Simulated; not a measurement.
## I(V) of Ta(100) / 1 layer NaF / Ta(100)

How much leaks through the barrier in Ta(100) / 1 layer NaF / Ta(100)?

Calculated with an electronic-structure code; plane-wave DFT, PBE+D3(BJ), PAW files; relaxation of a short slab with its lowest layers held; PAW set soft_1, in the first sound run; inputs show where later runs differ.

### Step 1. The structure

The cell holds 10 atoms: 8 Ta, 1 F and 1 Na. Cell: a = 3.303 Å, b = 3.303 Å, c = 30.708 Å, α = 90.0°, β = 90.0°, γ = 90.0°. It derives from NaF and Ta. Vacuum lies along c.

### Step 2. Relaxing the junction's middle

The distances at the junction aren't known in advance. A short slab of four layers a side finds them cheaply; its lowest layers are held. D3(BJ) dispersion is added in case the barrier binds weakly; it also acts between the metal's atoms, where it tends to overbind.

Input file input.yaml:

```yaml
crystal:
  lattice:
    - [3.30256, 0.0, 0.0]
    - [0.0, 3.30256, 0.0]
    - [0.0, 0.0, 30.70768]
  atoms:
    - { symbol: Ta, position: [0.5, 0.5, 0.1953908599] }
    - { symbol: Ta, position: [0.0, 0.0, 0.2491650297] }
    - { symbol: Ta, position: [0.5, 0.5, 0.3029391996] }
    - { symbol: Ta, position: [0.0, 0.0, 0.3567133694] }
    - { symbol: F, position: [0.0, 0.0, 0.451152285] }
    - { symbol: Na, position: [0.5, 0.5, 0.451152285] }
    - { symbol: Ta, position: [0.0, 0.0, 0.5455912006] }
    - { symbol: Ta, position: [0.5, 0.5, 0.5993653705] }
    - { symbol: Ta, position: [0.0, 0.0, 0.6531395403] }
    - { symbol: Ta, position: [0.5, 0.5, 0.7069137102] }
kpoints:
  mp_grid: { grid: [8, 8, 1] }
hamiltonian:
  xc: pbe
  dispersion: d3bj
  pseudopotentials: { kind: paw, paw: { folder: soft_1 } }
scf:
  occupations: { method: fermi_dirac, width: 0.1 }
relax:
  f_tol: 0.03
  max_steps: 80
  constraints: [{ sites: [0, 1] }]
output:
  write_potential: true
  write_density: true
  volumetric_format: npy
```

Launch:

```
dft run input.yaml --threads 4 --pin off --max-ram 15360MiB --backend cpu --events-out ev --progress --plain --runs-dir out
```

Numbers of over 12 decimals in the logs are rounded to 6 here.

What it wrote:

```text
Warning: crystal.symmetry: narrowed to the stabiliser of the relax constraints — unitary ops 16 → 8; lowered at sites 0, 1, 8, 9 (the operations that carried what is held of a site onto what its image site leaves free; the constrained walk keeps no symmetry that its constraints do not admit)
Engine: dft, aarch64-unknown-linux-gnu
Pseudopotentials: kind: paw
Pseudopotential: Ta, paw, valence charge 13, recommended cutoff 420 eV (normal), soft_1/Ta.paw
Pseudopotential: F, paw, valence charge 7, recommended cutoff 420 eV (normal), soft_1/F.paw
Pseudopotential: Na, paw, valence charge 9, recommended cutoff 420 eV (normal), soft_1/Na.paw
Functional definition: PBE
  parameter kappa = 0.804
  parameter beta = 0.066725
  exchange = pbe_x(kappa = kappa, mu = beta*pi^2/3)
  correlation = pbe_c(beta = beta)
Crystal: 10 atoms, lattice volume = 334.926 Å³
Basis set: ecut = 420 eV, 6623 PW (Γ), exchange–correlation on 48×48×432 points (8 copies of the dense FFT grid, shifted against one another)
Bands: 72, of which v1, the nominal top of the filled ones, is band 60 counted from 1 (59 counted from 0)
Symmetry: 8 space group operations
k-points: 15 of 64
Non-local potential: Ta, projectors of the file, l = 0: 3, l = 1: 2, l = 2: 2, l = 3: 1
Non-local potential: F, projectors of the file, l = 0: 2, l = 1: 2, l = 2: 1
Non-local potential: Na, projectors of the file, l = 0: 3, l = 1: 2, l = 2: 1
PAW form: soft (Blöchl's): semilocal exchange-correlation on the pseudo side does not see the compensation charge
PAW one-centre angular grid: Ta, 590 points (default); XC on 64 Gauss nodes
PAW one-centre angular grid: F, 110 points (default); XC on 64 Gauss nodes
PAW one-centre angular grid: Na, 110 points (default); XC on 64 Gauss nodes
Initial density: superposition of atomic densities (neutral atoms: chi_scale 0, normalization atom)
Initial wavefunctions: pseudopotential atomic-orbital guess
Functional: x = pbe(κ = 0.804, μ = 0.219515), c = pbe(β = 0.066725)
SCF iter   1: F=—  HF=-81768.775509 eV  |F-HF|=—  |Δ(HF+E_count)|=         —  Δρ=6.05e-2  dr2=8.28e1  ethr=3.10e-3  ⟨swp⟩=9.1  Hψ=4767  notcnv=0
preconditioner: auto → LDOS  [metal: Δε(μ)=0.007 eV  Ē_g=4.832 eV  σ=0.100 eV  W_gap=0.02  n_scr=74 (ndim 8)  ℏωp=13.8 eV  f_vac=0.364  D(μ)=7.45/eV (n_scr^D=46)  β→1.0]
SCF iter   2: F=—  HF=-81772.131707 eV  |F-HF|=—  |Δ(HF+E_count)|=    3.36e0  Δρ=8.97e-2  dr2=4.72e2  ethr=3.10e-3  ⟨swp⟩=12.1  Hψ=5738  notcnv=0  defer=3  recentre
SCF iter   3: F=—  HF=-81761.832712 eV  |F-HF|=—  |Δ(HF+E_count)|=    1.03e1  Δρ=2.85e-2  dr2=2.44e1  ethr=3.10e-3  ⟨swp⟩=8.3  Hψ=4274  notcnv=0  defer=4
SCF iter   4: F=—  HF=-81760.101217 eV  |F-HF|=—  |Δ(HF+E_count)|=    1.73e0  Δρ=8.10e-3  dr2=2.22e-1  ethr=3.10e-3  ⟨swp⟩=4.6  Hψ=1941  notcnv=0
SCF iter   5: F=—  HF=-81760.055683 eV  |F-HF|=—  |Δ(HF+E_count)|=   4.55e-2  Δρ=2.46e-3  dr2=7.46e-2  ethr=1.85e-4  ⟨swp⟩=2.3  Hψ=1755  notcnv=0  defer=1
SCF iter   6: F=—  HF=-81760.058487 eV  |F-HF|=—  |Δ(HF+E_count)|=   2.80e-3  Δρ=1.40e-3  dr2=1.69e-2  ethr=6.22e-5  ⟨swp⟩=2.1  Hψ=1413  notcnv=0
SCF iter   7: F=—  HF=-81760.057290 eV  |F-HF|=—  |Δ(HF+E_count)|=   1.20e-3  Δρ=3.30e-4  dr2=5.23e-3  ethr=1.41e-5  ⟨swp⟩=2.0  Hψ=1383  notcnv=0
SCF iter   8: F=—  HF=-81760.057099 eV  |F-HF|=—  |Δ(HF+E_count)|=   1.90e-4  Δρ=1.05e-4  dr2=5.20e-4  ethr=4.36e-6  ⟨swp⟩=2.0  Hψ=1334  notcnv=0
SCF iter   9: F=—  HF=-81760.057137 eV  |F-HF|=—  |Δ(HF+E_count)|=   3.75e-5  Δρ=7.02e-5  dr2=1.72e-4  ethr=4.33e-7  ⟨swp⟩=2.3  Hψ=1478  notcnv=0
SCF iter  10: F=—  HF=-81760.057133 eV  |F-HF|=—  |Δ(HF+E_count)|=   4.29e-6  Δρ=3.03e-5  dr2=4.97e-5  ethr=1.43e-7  ⟨swp⟩=1.5  Hψ=1153  notcnv=0
SCF iter  11: F=-81760.057131 eV  HF=-81760.057131 eV  |F-HF|=3.67e-7  |Δ(HF+E_count)|=   1.46e-6  Δρ=5.57e-6  dr2=4.32e-7  ethr=1.87e-8  ⟨swp⟩=14.3  Hψ=9815  notcnv=0
SCF 1 converged in 11 iterations: F = -81760.057131 eV  dr2 = 4.32e-7
  greatest PAW one-centre occupation: 0.999 electrons in one spin orbital (limit 2), on the Na atom at site 5 (counted from 0), in its partial waves of l = 0
relax step   1: F+E_penalty+E_count = -81760.05713083 eV  Δ(F+E_penalty+E_count) = +0.000e0 eV  max|allowed force component| = 9.367e-1 eV/Å  Δτ_max = 0.0000 Å  (11 SCF iters, dr2 threshold 2.25e-5 eV, accepted)
Initial density: handed on by an earlier stage of this run
Initial wavefunctions: those handed on with the density
SCF iter   1: F=—  HF=-81760.329619 eV  |F-HF|=—  |Δ(HF+E_count)|=         —  Δρ=1.22e-2  dr2=7.55e0  ethr=3.10e-3  ⟨swp⟩=7.3  Hψ=2703  notcnv=0
preconditioner: auto → LDOS  [metal: Δε(μ)=0.035 eV  Ē_g=3.886 eV  σ=0.100 eV  W_gap=0.09  n_scr=74 (ndim 8)  ℏωp=13.8 eV  f_vac=0.372  D(μ)=9.32/eV (n_scr^D=64)  β→1.0]
SCF iter   2: F=—  HF=-81760.191058 eV  |F-HF|=—  |Δ(HF+E_count)|=   1.39e-1  Δρ=5.35e-3  dr2=2.99e-1  ethr=3.10e-3  ⟨swp⟩=2.3  Hψ=1347  notcnv=0  defer=1
SCF iter   3: F=—  HF=-81760.162759 eV  |F-HF|=—  |Δ(HF+E_count)|=   2.83e-2  Δρ=1.69e-3  dr2=4.15e-2  ethr=2.50e-4  ⟨swp⟩=2.0  Hψ=1574  notcnv=0
SCF iter   4: F=—  HF=-81760.159782 eV  |F-HF|=—  |Δ(HF+E_count)|=   2.98e-3  Δρ=4.51e-4  dr2=1.43e-3  ethr=3.46e-5  ⟨swp⟩=2.0  Hψ=1419  notcnv=0
SCF iter   5: F=—  HF=-81760.159727 eV  |F-HF|=—  |Δ(HF+E_count)|=   5.55e-5  Δρ=1.59e-4  dr2=1.10e-4  ethr=1.19e-6  ⟨swp⟩=2.1  Hψ=1572  notcnv=0
SCF iter   6: F=-81760.159724 eV  HF=-81760.159731 eV  |F-HF|=6.29e-6  |Δ(HF+E_count)|=   3.82e-6  Δρ=5.52e-5  dr2=1.32e-5  ethr=4.57e-8  ⟨swp⟩=11.9  Hψ=10629  notcnv=0
SCF 2 converged in 6 iterations: F = -81760.159724 eV  dr2 = 1.32e-5
relax step   2: F+E_penalty+E_count = -81760.15972447 eV  Δ(F+E_penalty+E_count) = -1.026e-1 eV  max|allowed force component| = 9.306e-1 eV/Å  Δτ_max = 0.1981 Å  (6 SCF iters, dr2 threshold 5.48e-5 eV, accepted)
SCF iter   1: F=—  HF=-81760.461898 eV  |F-HF|=—  |Δ(HF+E_count)|=         —  Δρ=1.22e-2  dr2=6.58e0  ethr=3.10e-3  ⟨swp⟩=5.7  Hψ=2488  notcnv=0
preconditioner: auto → LDOS  [metal: Δε(μ)=0.018 eV  Ē_g=3.903 eV  σ=0.100 eV  W_gap=0.04  n_scr=74 (ndim 8)  ℏωp=13.8 eV  f_vac=0.377  D(μ)=9.91/eV (n_scr^D=74)  β→1.0]
SCF iter   2: F=—  HF=-81760.300510 eV  |F-HF|=—  |Δ(HF+E_count)|=   1.61e-1  Δρ=4.30e-3  dr2=3.76e-1  ethr=3.10e-3  ⟨swp⟩=2.1  Hψ=1280  notcnv=0
SCF iter   3: F=—  HF=-81760.285907 eV  |F-HF|=—  |Δ(HF+E_count)|=   1.46e-2  Δρ=2.16e-3  dr2=8.50e-2  ethr=3.13e-4  ⟨swp⟩=2.1  Hψ=1687  notcnv=0
SCF iter   4: F=—  HF=-81760.280135 eV  |F-HF|=—  |Δ(HF+E_count)|=   5.77e-3  Δρ=4.48e-4  dr2=1.81e-3  ethr=7.08e-5  ⟨swp⟩=2.1  Hψ=1396  notcnv=0
SCF iter   5: F=—  HF=-81760.280342 eV  |F-HF|=—  |Δ(HF+E_count)|=   2.06e-4  Δρ=1.78e-4  dr2=4.00e-4  ethr=1.51e-6  ⟨swp⟩=2.1  Hψ=1492  notcnv=0
SCF iter   6: F=-81760.280299 eV  HF=-81760.280328 eV  |F-HF|=2.84e-5  |Δ(HF+E_count)|=   1.37e-5  Δρ=9.23e-5  dr2=4.57e-5  ethr=4.51e-8  ⟨swp⟩=12.4  Hψ=10863  notcnv=0
SCF 3 converged in 6 iterations: F = -81760.280299 eV  dr2 = 4.57e-5
relax step   3: F+E_penalty+E_count = -81760.28029949 eV  Δ(F+E_penalty+E_count) = -1.206e-1 eV  max|allowed force component| = 3.808e-1 eV/Å  Δτ_max = 0.1942 Å  (6 SCF iters, dr2 threshold 5.41e-5 eV, accepted)
[...]
relax step   4: F+E_penalty+E_count = -81760.40720386 eV  Δ(F+E_penalty+E_count) = -1.269e-1 eV  max|allowed force component| = 5.529e-1 eV/Å  Δτ_max = 0.1948 Å  (6 SCF iters, dr2 threshold 2.43e-5 eV, accepted)
[...]
relax step   5: F+E_penalty+E_count = -81760.62806857 eV  Δ(F+E_penalty+E_count) = -2.209e-1 eV  max|allowed force component| = 5.555e-1 eV/Å  Δτ_max = 0.1941 Å  (7 SCF iters, dr2 threshold 5.12e-5 eV, accepted)
[...]
relax step   6: F+E_penalty+E_count = -81760.73405104 eV  Δ(F+E_penalty+E_count) = -1.060e-1 eV  max|allowed force component| = 5.147e-1 eV/Å  Δτ_max = 0.1949 Å  (6 SCF iters, dr2 threshold 1.00e-4 eV, accepted)
[...]
relax step   7: F+E_penalty+E_count = -81760.75899778 eV  Δ(F+E_penalty+E_count) = -2.495e-2 eV  max|allowed force component| = 2.496e-1 eV/Å  Δτ_max = 0.1773 Å  (5 SCF iters, dr2 threshold 1.00e-4 eV, accepted)
[...]
relax step   8: F+E_penalty+E_count = -81760.76905564 eV  Δ(F+E_penalty+E_count) = -1.006e-2 eV  max|allowed force component| = 2.772e-2 eV/Å  Δτ_max = 0.0472 Å  (5 SCF iters, dr2 threshold 1.47e-5 eV, accepted)
iter 1 solved again at ethr=3.58e-9 eV; its pass at ethr=3.10e-3 eV (dr2=4.30e-6 eV) is discarded
SCF iter   1: F=—  HF=-81760.769276 eV  |F-HF|=—  |Δ(HF+E_count)|=         —  Δρ=2.47e-5  dr2=4.29e-6  ethr=3.58e-9  ⟨swp⟩=1.0  Hψ=2610  notcnv=0
preconditioner: auto → LDOS  [metal: Δε(μ)=0.008 eV  Ē_g=4.148 eV  σ=0.100 eV  W_gap=0.02  n_scr=74 (ndim 8)  ℏωp=13.8 eV  f_vac=0.389  D(μ)=9.69/eV (n_scr^D=74)  β→1.0]
SCF iter   2: F=—  HF=-81760.769058 eV  |F-HF|=—  |Δ(HF+E_count)|=   2.18e-4  Δρ=1.47e-5  dr2=1.14e-6  ethr=3.58e-9  ⟨swp⟩=2.1  Hψ=1969  notcnv=0
SCF iter   3: F=—  HF=-81760.769058 eV  |F-HF|=—  |Δ(HF+E_count)|=   4.41e-8  Δρ=4.79e-6  dr2=1.77e-7  ethr=9.46e-10  ⟨swp⟩=2.0  Hψ=1854  notcnv=0
SCF iter   4: F=-81760.769058 eV  HF=-81760.769058 eV  |F-HF|=8.99e-9  |Δ(HF+E_count)|=   1.43e-8  Δρ=1.48e-6  dr2=1.71e-8  ethr=8.33e-11  ⟨swp⟩=11.2  Hψ=7987  notcnv=0
SCF 9 converged in 4 iterations: F = -81760.769058 eV  dr2 = 1.71e-8
relax step   9: F+E_penalty+E_count = -81760.76905839 eV  Δ(F+E_penalty+E_count) = -2.745e-6 eV  max|allowed force component| = 2.776e-2 eV/Å  Δτ_max = 0.0000 Å  (4 SCF iters, accepted)
NSCF: frozen V_eff on 15 k-points
the band table was solved once a step of the walk had ended and its energy, with any forces and stress, was formed, with the checks that follow a solve (5019 applications of the Hamiltonian). They found nothing against the state; the energy, forces and stress were not computed again (output.eigenvalues in the input reference)
WARN: The output density's exchange-correlation potential varies sharply where the density is thin. Do not read a vacuum level from v_tot or v_xc, or from such a field of the output density. On a cell that repeats whose density bears no net charge and no dipole along the vacuum's axis use v_es (v_loc + v_h of the components); under efield.dipole_correction with no amplitude use v_es + v_field, which holds any externa [...]
SCF converged after 4 iterations
Free energy (F): -81760.769058 eV
Harris-Foulkes:  -81760.769058 eV  (|F-HF|=8.99e-9)
Internal energy: -81760.444788 eV  (E = F + TS)
E sigma→0 (E₀):  -81760.606923 eV
Entropy (-TS):   -0.324270 eV (-32.427 meV/atom)
Fermi energy:    6.906250 eV
--- Per-component energies (eV) ---
  E_band       = -2332.920126
  E_kinetic    = 3447.416064
  E_local      = -121515.472485  (includes V_loc(G=0)·N_el)
  E_nonlocal   = 277.640190
  E_hartree    = 59228.620668
  E_xc         = -2676.297382
  E_vxc        = -2004.963043  (∫ρ·V_xc dr)
  E_paw        = -66934.495937  (= ΣΔE_a)
  E_vpaw       = -994.799653  (= ΣTr[D̂ρ^β])
  E_aug_tail   = 0.001441  (compensation charges beyond the density's cutoff)
  E_ewald      = 46416.275702
  E_disp       = -4.133050  (pairwise vdW)
  E_smearing   = -0.324270  (= −TS)
  E_closure    = -0.000000  (closes the sum)
  Σ components = -81760.769058   (vs F -81760.769058, Δ=0.00e0)
--- Forces (eV/Å), atoms counted from 1 ---
  atom   1  Ta     0.00000000     0.00000000     0.79437734
  atom   2  Ta    -0.00000000     0.00000000    -0.79532527
  atom   3  Ta     0.00000000    -0.00000000     0.01198693
  atom   4  Ta    -0.00000000    -0.00000000    -0.00603811
  atom   5  F      0.00000000     0.00000000     0.02085272
  atom   6  Na    -0.00000000     0.00000000    -0.00470182
  atom   7  Ta    -0.00000000     0.00000000    -0.02776428
  atom   8  Ta     0.00000000     0.00000000     0.00561759
  atom   9  Ta    -0.00000000     0.00000000    -0.00024644
  atom  10  Ta     0.00000000     0.00000000     0.00128107
  max |Σ_I F_I| component: 3.97e-5 eV/Å
--- Band table (eV; the first three rows and the last of 15) ---
  k-point 0: bands = [... 56 lower, 7.0968, 7.2712, 7.2712, 7.3775, 7.4094, 7.4287, 7.4287, 7.5274, ... 8 higher]
  k-point 1: bands = [... 56 lower, 6.7812, 6.8092, 6.9141, 6.9232, 6.9991, 7.5512, 7.5830, 7.6931, ... 8 higher]
  k-point 2: bands = [... 56 lower, 6.1339, 6.2239, 6.4939, 6.9232, 7.0308, 7.3433, 7.4049, 7.5032, ... 8 higher]
  k-point 14: bands = [... 56 lower, 6.2067, 6.2067, 6.3206, 6.3206, 8.3876, 8.3876, 8.7573, 8.7573, ... 8 higher]
--- Relaxed structure (9 steps of the walk, 9 accepted, 0 SCFs on fresh bases) ---
  F+E_penalty+E_count = -81760.76905839 eV   max|allowed force component| = 2.776e-2 eV/Å
  atoms:
    - { symbol: Ta, position: [0.500000, 0.500000, 0.195391] }
    - { symbol: Ta, position: [0.0, 0.0, 0.24916502972] }
    - { symbol: Ta, position: [0.500000, 0.500000, 0.302765] }
    - { symbol: Ta, position: [-9.761787484949857e-18, 0, 0.351310] }
    - { symbol: F, position: [2.0003763787833916e-17, 0, 0.462225] }
    - { symbol: Na, position: [0.500000, 0.500000, 0.441934] }
    - { symbol: Ta, position: [-2.6803143711721468e-17, 0, 0.530754] }
    - { symbol: Ta, position: [0.500000, 0.500000, 0.580139] }
    - { symbol: Ta, position: [-3.32344953698712e-17, 0, 0.634743] }
    - { symbol: Ta, position: [0.500000, 0.500000, 0.683556] }
```

The job ended after 62 s (4 threads of Arm Neoverse V2, shared host; peak memory 0.92 GiB; 4.1 min of CPU time).

Step by step:

| step | energy less that of the first step (eV) | largest force component (eV/Å) |
| --- | --- | --- |
| 1 | 0.0000 | 0.9367 |
| 2 | -0.1026 | 0.9306 |
| 3 | -0.2232 | 0.3808 |
| 4 | -0.3501 | 0.5529 |
| 5 | -0.5709 | 0.5555 |
| 6 | -0.6769 | 0.5147 |
| 7 | -0.7019 | 0.2496 |
| 8 | -0.7119 | 0.0277 |
| 9 | -0.7119 | 0.0278 |

The atoms that moved most (Å):

| atom | dx | dy | dz | length |
| --- | --- | --- | --- | --- |
| Ta10 | 0.000 | 0.000 | -0.717 | 0.717 |
| Ta8 | 0.000 | 0.000 | -0.590 | 0.590 |
| Ta9 | 0.000 | 0.000 | -0.565 | 0.565 |
| Ta7 | 0.000 | 0.000 | -0.456 | 0.456 |
| F5 | 0.000 | 0.000 | 0.340 | 0.340 |
| Na6 | 0.000 | 0.000 | -0.283 | 0.283 |
| Ta4 | 0.000 | 0.000 | -0.166 | 0.166 |
| Ta3 | 0.000 | 0.000 | -0.005 | 0.005 |

Numbers from this step:

| Item | Value |
| --- | --- |
| free energy | -81760.7691 eV |
| energy at zero smearing | -81760.6069 eV |
| Fermi energy | 6.906 eV |

One spacing between layers goes from 2.90 Å at the start to 2.10 Å. The largest force component on a free atom ends at 0.028 eV/Å, under the tolerance of 0.03, after 9 steps.

(Continued in part 2 of 2.)

[Logs are printed without paths, hosts, clocks, repeated set-up lines and the standing remarks that a program may print on its own settings, such as how far it seeks lower states.]

[Hosts, paths, dates, database ids (printed as entryN), source tags and the programs' standing remarks are cut or masked in the printed files.]
